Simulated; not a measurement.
# C on W(100): change of the work function, part 2 of 4

Aim: the work function of W(100) at several coverages of C (hollow site), and the dipole that each adsorbate carries.

Plane-wave DFT, PBE, built-in PAW.

So far, work function, upper face (eV): step 2 (the clean slab) 4.14.

### Step 3. The covered slab, k-mesh 4×4×1, coverage 0.111 ML

System of this step: W45C (C/W(100)). The cell holds 46 atoms: 45 W and 1 C. Cell: a = 9.480 Å, b = 9.480 Å, c = 25.242 Å, α = 90.0°, β = 90.0°, γ = 90.0°. Vacuum lies along c.

The clean slab as it ended is repeated in the plane and the adsorbate is set on one face; the cell's size fixes the coverage, and the k-mesh shrinks with it to keep the sampling density about even. Adsorbate and upper layers relax, since the dipole depends on the height.

The input, input.yaml:

```yaml
crystal:
  lattice:
    - [9.48, 0.0, 0.0]
    - [0.0, 9.48, 0.0]
    - [0.0, 0.0, 25.2424532939]
  atoms:
    - { symbol: W, position: [0.0, 0.0, 0.3565422067] }
    - { symbol: W, position: [0.1666666667, 0.1666666667, 0.4191351718] }
    - { symbol: W, position: [0.0, 0.0, 0.4816951991] }
    - { symbol: W, position: [0.1666666667, 0.1666666667, 0.5468480328] }
    - { symbol: W, position: [0.0, 0.0, 0.6035152821] }
    - { symbol: W, position: [0.0, 0.3333333333, 0.3565422067] }
    - { symbol: W, position: [0.1666666667, 0.5, 0.4191351718] }
    - { symbol: W, position: [0.0, 0.3333333333, 0.4816951991] }
    - { symbol: W, position: [0.1666666667, 0.5, 0.5468480328] }
    - { symbol: W, position: [0.0, 0.3333333333, 0.6035152821] }
    - { symbol: W, position: [0.0, 0.6666666667, 0.3565422067] }
    - { symbol: W, position: [0.1666666667, 0.8333333333, 0.4191351718] }
    - { symbol: W, position: [0.0, 0.6666666667, 0.4816951991] }
    - { symbol: W, position: [0.1666666667, 0.8333333333, 0.5468480328] }
    - { symbol: W, position: [0.0, 0.6666666667, 0.6035152821] }
    - { symbol: W, position: [0.3333333333, 0.0, 0.3565422067] }
    - { symbol: W, position: [0.5, 0.1666666667, 0.4191351718] }
    - { symbol: W, position: [0.3333333333, 0.0, 0.4816951991] }
    - { symbol: W, position: [0.5, 0.1666666667, 0.5468480328] }
    - { symbol: W, position: [0.3333333333, 0.0, 0.6035152821] }
    - { symbol: W, position: [0.3333333333, 0.3333333333, 0.3565422067] }
    - { symbol: W, position: [0.5, 0.5, 0.4191351718] }
    - { symbol: W, position: [0.3333333333, 0.3333333333, 0.4816951991] }
    - { symbol: W, position: [0.5, 0.5, 0.5468480328] }
    - { symbol: W, position: [0.3333333333, 0.3333333333, 0.6035152821] }
    - { symbol: W, position: [0.3333333333, 0.6666666667, 0.3565422067] }
    - { symbol: W, position: [0.5, 0.8333333333, 0.4191351718] }
    - { symbol: W, position: [0.3333333333, 0.6666666667, 0.4816951991] }
    - { symbol: W, position: [0.5, 0.8333333333, 0.5468480328] }
    - { symbol: W, position: [0.3333333333, 0.6666666667, 0.6035152821] }
    - { symbol: W, position: [0.6666666667, 0.0, 0.3565422067] }
    - { symbol: W, position: [0.8333333333, 0.1666666667, 0.4191351718] }
    - { symbol: W, position: [0.6666666667, 0.0, 0.4816951991] }
    - { symbol: W, position: [0.8333333333, 0.1666666667, 0.5468480328] }
    - { symbol: W, position: [0.6666666667, 0.0, 0.6035152821] }
    - { symbol: W, position: [0.6666666667, 0.3333333333, 0.3565422067] }
    - { symbol: W, position: [0.8333333333, 0.5, 0.4191351718] }
    - { symbol: W, position: [0.6666666667, 0.3333333333, 0.4816951991] }
    - { symbol: W, position: [0.8333333333, 0.5, 0.5468480328] }
    - { symbol: W, position: [0.6666666667, 0.3333333333, 0.6035152821] }
    - { symbol: W, position: [0.6666666667, 0.6666666667, 0.3565422067] }
    - { symbol: W, position: [0.8333333333, 0.8333333333, 0.4191351718] }
    - { symbol: W, position: [0.6666666667, 0.6666666667, 0.4816951991] }
    - { symbol: W, position: [0.8333333333, 0.8333333333, 0.5468480328] }
    - { symbol: W, position: [0.6666666667, 0.6666666667, 0.6035152821] }
    - { symbol: C, position: [0.1666666667, 0.1666666667, 0.6434577933] }
kpoints:
  mp_grid: { grid: [4, 4, 1] }
hamiltonian:
  xc: pbe
scf:
  occupations: { method: fermi_dirac, width: 0.1 }
  convergence: { dr2_threshold: 1.0e-08 }
efield:
  axis: 3
  dipole_correction: true
  ramp_position: 0.97
  ramp_width: 0.06
relax:
  f_tol: 0.02
  max_steps: 60
  constraints:
    - { sites: [0, 1, 5, 6, 10, 11, 15, 16, 20, 21, 25, 26, 30, 31, 35, 36, 40, 41] }
output:
  write_potential: true
  write_density: true
  volumetric_format: npy
```

Launch:

```sh
> dft run input.yaml --threads 4 --pin off --max-ram 16384MiB --backend cpu --events-out ev --progress --plain --runs-dir out
```

Numbers of over 12 decimals in the logs are rounded to 6 here.

The log of the run:

```text
[...]
Crystal: 46 atoms, lattice volume = 2268.549 Å³
Basis set: ecut = 420 eV, 44373 PW (Γ), exchange–correlation on 128×128×360 points (8 copies of the dense FFT grid, shifted against one another)
Bands: 381, of which v1, the nominal top of the filled ones, is band 317 counted from 1 (316 counted from 0)
Symmetry: 8 space group operations
[...]
k-points: 6 of 16
[...]
SCF iter   1: F=—  HF=-467522.871069 eV  |F-HF|=—  |Δ(HF+E_count)|=         —  Δρ=5.96e-3  dr2=2.62e0  ethr=1.77e-3  p=-0.129 e·Å  D=-1.03e-2 V/Å  ΔV_dip=0.26 eV  dr2_dipole=1.39e-2  V_vac-E_F(+/−)=4.60/4.34 eV  ⟨swp⟩=11.7  Hψ=12091  notcnv=0
[...]
SCF iter  11: F=-467522.607699 eV  HF=-467522.607699 eV  |F-HF|=9.90e-10  |Δ(HF+E_count)|=   2.31e-8  Δρ=2.27e-7  dr2=4.16e-9  ethr=1.58e-12  p=-0.013 e·Å  D=-1.06e-3 V/Å  ΔV_dip=0.03 eV  dr2_dipole=9.12e-12  V_vac-E_F(+/−)=4.28/4.25 eV  ⟨swp⟩=10.5  Hψ=14848  notcnv=0
SCF 1 converged in 11 iterations: F = -467522.607699 eV  dr2 = 4.16e-9
[...]
relax step   1: F+E_penalty+E_count = -467522.60769891 eV  Δ(F+E_penalty+E_count) = +0.000e0 eV  max|allowed force component| = 3.465e0 eV/Å  Δτ_max = 0.0000 Å  (11 SCF iters, accepted)
[...]
iter 1 solved again at ethr=2.85e-4 eV; its pass at ethr=3.10e-3 eV (dr2=1.81e0 eV) is discarded
[...]
SCF iter  11: F=-467523.822407 eV  HF=-467523.822407 eV  |F-HF|=2.85e-9  |Δ(HF+E_count)|=   2.44e-9  Δρ=1.49e-7  dr2=1.36e-9  ethr=1.58e-12  p=0.027 e·Å  D=2.19e-3 V/Å  ΔV_dip=-0.06 eV  dr2_dipole=2.95e-11  V_vac-E_F(+/−)=4.19/4.25 eV  ⟨swp⟩=10.3  Hψ=14988  notcnv=0
SCF 2 converged in 11 iterations: F = -467523.822407 eV  dr2 = 1.36e-9
relax step   2: F+E_penalty+E_count = -467523.82240669 eV  Δ(F+E_penalty+E_count) = -1.215e0 eV  max|allowed force component| = 1.843e0 eV/Å  Δτ_max = 0.1950 Å  (11 SCF iters, accepted)
SCF iter   1: F=—  HF=-467524.438647 eV  |F-HF|=—  |Δ(HF+E_count)|=         —  Δρ=5.56e-3  dr2=1.06e0  ethr=2.76e-3  p=0.027 e·Å  D=2.19e-3 V/Å  ΔV_dip=-0.06 eV  dr2_dipole=4.93e-2  V_vac-E_F(+/−)=4.19/4.25 eV  ⟨swp⟩=14.8  Hψ=8899  notcnv=0
[...]
SCF iter  11: F=-467524.226763 eV  HF=-467524.226763 eV  |F-HF|=1.63e-9  |Δ(HF+E_count)|=   1.47e-8  Δρ=1.69e-7  dr2=1.38e-9  ethr=1.58e-12  p=0.048 e·Å  D=3.84e-3 V/Å  ΔV_dip=-0.10 eV  dr2_dipole=1.86e-11  V_vac-E_F(+/−)=4.15/4.24 eV  ⟨swp⟩=10.5  Hψ=15172  notcnv=0
SCF 3 converged in 11 iterations: F = -467524.226763 eV  dr2 = 1.38e-9
relax step   3: F+E_penalty+E_count = -467524.22676318 eV  Δ(F+E_penalty+E_count) = -4.044e-1 eV  max|allowed force component| = 4.737e-1 eV/Å  Δτ_max = 0.1949 Å  (11 SCF iters, accepted)
[...]
relax step   4: F+E_penalty+E_count = -467524.28502196 eV  Δ(F+E_penalty+E_count) = -5.826e-2 eV  max|allowed force component| = 2.881e-1 eV/Å  Δτ_max = 0.0373 Å  (9 SCF iters, accepted)
[...]
relax step   5: F+E_penalty+E_count = -467524.34418044 eV  Δ(F+E_penalty+E_count) = -5.916e-2 eV  max|allowed force component| = 2.855e-1 eV/Å  Δτ_max = 0.0810 Å  (10 SCF iters, accepted)
[...]
relax step   6: F+E_penalty+E_count = -467524.38869548 eV  Δ(F+E_penalty+E_count) = -4.452e-2 eV  max|allowed force component| = 3.231e-1 eV/Å  Δτ_max = 0.0869 Å  (10 SCF iters, accepted)
[...]
relax step   7: F+E_penalty+E_count = -467524.40496718 eV  Δ(F+E_penalty+E_count) = -1.627e-2 eV  max|allowed force component| = 6.503e-2 eV/Å  Δτ_max = 0.0283 Å  (8 SCF iters, accepted)
[...]
relax step   8: F+E_penalty+E_count = -467524.40553122 eV  Δ(F+E_penalty+E_count) = -5.640e-4 eV  max|allowed force component| = 3.939e-2 eV/Å  Δτ_max = 0.0102 Å  (8 SCF iters, accepted)
SCF iter   1: F=—  HF=-467524.404320 eV  |F-HF|=—  |Δ(HF+E_count)|=         —  Δρ=2.00e-4  dr2=1.88e-3  ethr=4.41e-6  p=0.006 e·Å  D=4.48e-4 V/Å  ΔV_dip=-0.01 eV  dr2_dipole=3.14e-5  V_vac-E_F(+/−)=4.23/4.24 eV  ⟨swp⟩=13.3  Hψ=7834  notcnv=0
[...]
SCF iter   7: F=-467524.405910 eV  HF=-467524.405910 eV  |F-HF|=8.32e-9  |Δ(HF+E_count)|=   3.88e-8  Δρ=2.59e-7  dr2=3.29e-9  ethr=1.58e-12  p=0.004 e·Å  D=3.38e-4 V/Å  ΔV_dip=-0.01 eV  dr2_dipole=1.72e-10  V_vac-E_F(+/−)=4.23/4.24 eV  ⟨swp⟩=11.2  Hψ=16335  notcnv=0
SCF 9 converged in 7 iterations: F = -467524.405910 eV  dr2 = 3.29e-9
relax step   9: F+E_penalty+E_count = -467524.40591019 eV  Δ(F+E_penalty+E_count) = -3.790e-4 eV  max|allowed force component| = 5.498e-3 eV/Å  Δτ_max = 0.0046 Å  (7 SCF iters, accepted)
NSCF: frozen V_eff on 6 k-points
[...]
SCF converged after 7 iterations
Free energy (F): -467524.405910 eV
[...]
Internal energy: -467522.960891 eV  (E = F + TS)
E sigma→0 (E₀):  -467523.683401 eV
Entropy (-TS):   -1.445019 eV (-31.413 meV/atom)
Fermi energy:    4.324404 eV
Dipole field:    D = 0.000333 V/Å  (p = 0.004177 e·Å, saw-weighted, corrected)
Work function:   Φ+ = 4.2313 eV   Φ− = 4.2397 eV
[...]
--- Forces (eV/Å), atoms counted from 1 ---
  atom   1  W     -0.02781298    -0.02781298     1.30368060
  atom   2  W      0.00000000     0.00000000    -1.49288325
  atom   3  W      0.00017931     0.00017931     0.00034968
  atom   4  W      0.00000000     0.00000000    -0.00549838
  atom   5  W      0.00164641     0.00164641    -0.00267312
  atom   6  W     -0.02781298     0.02781298     1.30368060
  atom   7  W      0.00000000     0.07051548    -1.16749878
  atom   8  W      0.00017931    -0.00017931     0.00034968
  atom   9  W      0.00000000    -0.00303165     0.00348491
  atom  10  W      0.00164641    -0.00164641    -0.00267312
  atom  11  W      0.09072720     0.00000000     1.27922229
  atom  12  W      0.00000000    -0.07051548    -1.16749878
  atom  13  W      0.00113338     0.00000000     0.00139533
  atom  14  W      0.00000000     0.00303165     0.00348491
  atom  15  W     -0.00090721     0.00000000    -0.00062382
  atom  16  W      0.02781298    -0.02781298     1.30368060
  atom  17  W      0.07051548     0.00000000    -1.16749878
  atom  18  W     -0.00017931     0.00017931     0.00034968
  atom  19  W     -0.00303165     0.00000000     0.00348491
  atom  20  W     -0.00164641     0.00164641    -0.00267312
  atom  21  W      0.02781298     0.02781298     1.30368060
  atom  22  W     -0.01016073    -0.01016073    -1.35808882
  atom  23  W     -0.00017931    -0.00017931     0.00034968
  atom  24  W      0.00144406     0.00144406     0.00022142
  atom  25  W     -0.00164641    -0.00164641    -0.00267312
  atom  26  W     -0.09072720     0.00000000     1.27922229
  atom  27  W     -0.01016073     0.01016073    -1.35808882
  atom  28  W     -0.00113338     0.00000000     0.00139533
  atom  29  W      0.00144406    -0.00144406     0.00022142
  atom  30  W      0.00090721     0.00000000    -0.00062382
  atom  31  W      0.00000000     0.09072720     1.27922229
  atom  32  W     -0.07051548     0.00000000    -1.16749878
  atom  33  W      0.00000000     0.00113338     0.00139533
  atom  34  W      0.00303165     0.00000000     0.00348491
  atom  35  W      0.00000000    -0.00090721    -0.00062382
  atom  36  W      0.00000000    -0.09072720     1.27922229
  atom  37  W      0.01016073    -0.01016073    -1.35808882
  atom  38  W      0.00000000    -0.00113338     0.00139533
  atom  39  W     -0.00144406     0.00144406     0.00022142
  atom  40  W      0.00000000     0.00090721    -0.00062382
  atom  41  W      0.00000000     0.00000000     1.26200887
  atom  42  W      0.01016073     0.01016073    -1.35808882
  atom  43  W      0.00000000     0.00000000    -0.00307612
  atom  44  W     -0.00144406    -0.00144406     0.00022142
  atom  45  W      0.00000000     0.00000000    -0.00297835
  atom  46  C      0.00000000     0.00000000     0.00448202
  max |Σ_I F_I| component: 6.64e-5 eV/Å
--- Band table (eV; the first three rows and the last of 6) ---
  k-point 0: bands = [... 313 lower, 4.3078, 4.3377, 4.3409, 4.3409, 4.3459, 4.4328, 4.4328, 4.4677, ... 60 higher]
  k-point 1: bands = [... 313 lower, 4.1531, 4.1949, 4.2806, 4.3112, 4.3526, 4.3662, 4.3949, 4.5253, ... 60 higher]
  k-point 2: bands = [... 313 lower, 4.0997, 4.1530, 4.1931, 4.2606, 4.3898, 4.4468, 4.5027, 4.5037, ... 60 higher]
  k-point 5: bands = [... 313 lower, 4.2179, 4.2179, 4.2269, 4.2809, 4.4457, 4.4539, 4.4589, 4.4619, ... 60 higher]
--- Relaxed structure (9 steps of the walk, 9 accepted, 0 SCFs on fresh bases) ---
  F+E_penalty+E_count = -467524.40591019 eV   max|allowed force component| = 5.498e-3 eV/Å
  atoms:
    - { symbol: W, position: [1.666665959832375e-11, 1.666665959832375e-11, 0.356542] }
    - { symbol: W, position: [0.166667, 0.166667, 0.419135] }
    - { symbol: W, position: [-0.000913895, -0.000913895, 0.481784] }
    - { symbol: W, position: [0.166667, 0.166667, 0.540683] }
    - { symbol: W, position: [0.010905, 0.010905, 0.605790] }
    - { symbol: W, position: [1.666665959832375e-11, 0.333333, 0.356542] }
    - { symbol: W, position: [0.166667, 0.500000, 0.419135] }
    - { symbol: W, position: [-0.000913895, 0.334247, 0.481784] }
    - { symbol: W, position: [0.166667, 0.501760, 0.548631] }
    - { symbol: W, position: [0.010905, 0.322428, 0.605790] }
    - { symbol: W, position: [1.666665959832375e-11, 0.666667, 0.356542] }
    - { symbol: W, position: [0.166667, 0.833333, 0.419135] }
    - { symbol: W, position: [0.00142588, 0.666667, 0.481638] }
    - { symbol: W, position: [0.166667, 0.831574, 0.548631] }
    - { symbol: W, position: [-0.026418, 0.666667, 0.605047] }
    - { symbol: W, position: [0.333333, 1.666665959832375e-11, 0.356542] }
    - { symbol: W, position: [0.500000, 0.166667, 0.419135] }
    - { symbol: W, position: [0.334247, -0.000913895, 0.481784] }
    - { symbol: W, position: [0.501760, 0.166667, 0.548631] }
    - { symbol: W, position: [0.322428, 0.010905, 0.605790] }
    - { symbol: W, position: [0.333333, 0.333333, 0.356542] }
    - { symbol: W, position: [0.500000, 0.500000, 0.419135] }
    - { symbol: W, position: [0.334247, 0.334247, 0.481784] }
    - { symbol: W, position: [0.499189, 0.499189, 0.545205] }
    - { symbol: W, position: [0.322428, 0.322428, 0.605790] }
    - { symbol: W, position: [0.333333, 0.666667, 0.356542] }
    - { symbol: W, position: [0.500000, 0.833333, 0.419135] }
    - { symbol: W, position: [0.331907, 0.666667, 0.481638] }
    - { symbol: W, position: [0.499189, 0.834144, 0.545205] }
    - { symbol: W, position: [0.359751, 0.666667, 0.605047] }
    - { symbol: W, position: [0.666667, 1.666665959832375e-11, 0.356542] }
    - { symbol: W, position: [0.833333, 0.166667, 0.419135] }
    - { symbol: W, position: [0.666667, 0.00142588, 0.481638] }
    - { symbol: W, position: [0.831574, 0.166667, 0.548631] }
    - { symbol: W, position: [0.666667, -0.026418, 0.605047] }
    - { symbol: W, position: [0.666667, 0.333333, 0.356542] }
    - { symbol: W, position: [0.833333, 0.500000, 0.419135] }
    - { symbol: W, position: [0.666667, 0.331907, 0.481638] }
    - { symbol: W, position: [0.834144, 0.499189, 0.545205] }
    - { symbol: W, position: [0.666667, 0.359751, 0.605047] }
    - { symbol: W, position: [0.666667, 0.666667, 0.356542] }
    - { symbol: W, position: [0.833333, 0.833333, 0.419135] }
    - { symbol: W, position: [0.666667, 0.666667, 0.482104] }
    - { symbol: W, position: [0.834144, 0.834144, 0.545205] }
    - { symbol: W, position: [0.666667, 0.666667, 0.608095] }
    - { symbol: C, position: [0.166667, 0.166667, 0.628989] }
```

The job ended after 40 min (4 threads of Arm Neoverse V1, shared host; peak memory 12 GiB).

The steps of the relaxation:

```tsv
step	energy less that of the first step (eV)	largest force component (eV/Å)
1	0.0000	3.4652
2	-1.2147	1.8432
3	-1.6191	0.4737
4	-1.6773	0.2881
5	-1.7365	0.2855
6	-1.7810	0.3231
7	-1.7973	0.0650
8	-1.7978	0.0394
9	-1.7982	0.0055
```

Forces are held to the 8 operations that the run works with; a distortion that breaks them can't arise in this run.

The atoms that moved most (Å):

```tsv
atom	dx	dy	dz	length
C46	0.000	0.000	-0.365	0.365
W15	-0.250	0.000	0.039	0.253
W35	0.000	-0.250	0.039	0.253
W30	0.250	0.000	0.039	0.253
W40	0.000	0.250	0.039	0.253
W5	0.103	0.103	0.057	0.157
W20	-0.103	0.103	0.057	0.157
W10	0.103	-0.103	0.057	0.157
```

This step gave:

* energy at zero smearing: -467523.6834 eV
* work function, upper face: 4.231 eV
* dipole along the normal: 0.004177 e·Å

Running mean over 1.58 Å of the planar mean; the ramp of the sawtooth is left out. Electron's electrostatic potential energy less the Fermi level against z:

z (Å), electron's electrostatic potential energy less the Fermi level (eV) and a bar from the least value:
```
      3.5        4.2 ##############################
      4.0        4.2 ##############################
      4.5        4.2 ##############################
      5.0        4.2 ##############################
      5.5        4.2 ##############################
      6.0        4.1 ##############################
      6.5        4.0 ##############################
      7.0        3.4 #############################
      7.5        1.7 ##########################
      8.0       -2.6 ##################
      8.5       -8.0 #########
      9.0      -11.3 ###
      9.5      -12.1 ##
     10.0      -12.3 ##
     10.5      -12.5 #
     11.0      -12.6 #
     11.5      -12.7 #
     12.0      -12.6 #
     12.5      -12.4 ##
     13.0      -12.2 ##
     13.5      -12.4 #
     14.0      -12.9 #
     14.5      -13.3 
     15.0      -12.9 #
     15.5      -11.0 ####
     16.0       -6.3 ############
     16.5       -0.8 #####################
     17.0        2.6 ###########################
     17.5        3.7 #############################
     18.0        4.1 ##############################
     18.5        4.2 ##############################
     19.0        4.2 ##############################
     19.5        4.2 ##############################
     20.0        4.2 ##############################
     20.5        4.2 ##############################
     21.0        4.2 ##############################
     21.5        4.2 ##############################
     22.0        4.2 ##############################
```

The relaxation took 9 steps and lowered the energy by 1.8 eV; the largest force on the free atoms ends at 0.0055 eV/Å.

The covered face has 4.23 eV, +0.09 eV against the clean one; the bare back face has moved by -0.01 eV, a measure of how thin the slab is.

(Part 2 of 4 ends here.)

[Logs are printed without paths, hosts, clocks, repeated set-up lines and the standing remarks that a program may print on its own settings, such as how far it seeks lower states.]

[Hosts, paths, dates, database ids (printed as entryN), source tags and the programs' standing remarks are cut or masked in the printed files.]

[Maps of the electrostatic potential energy from the program leave out the sawtooth potential of an applied field or a dipole correction, so their vacuum need not be flat; planar profiles and work functions include it.]
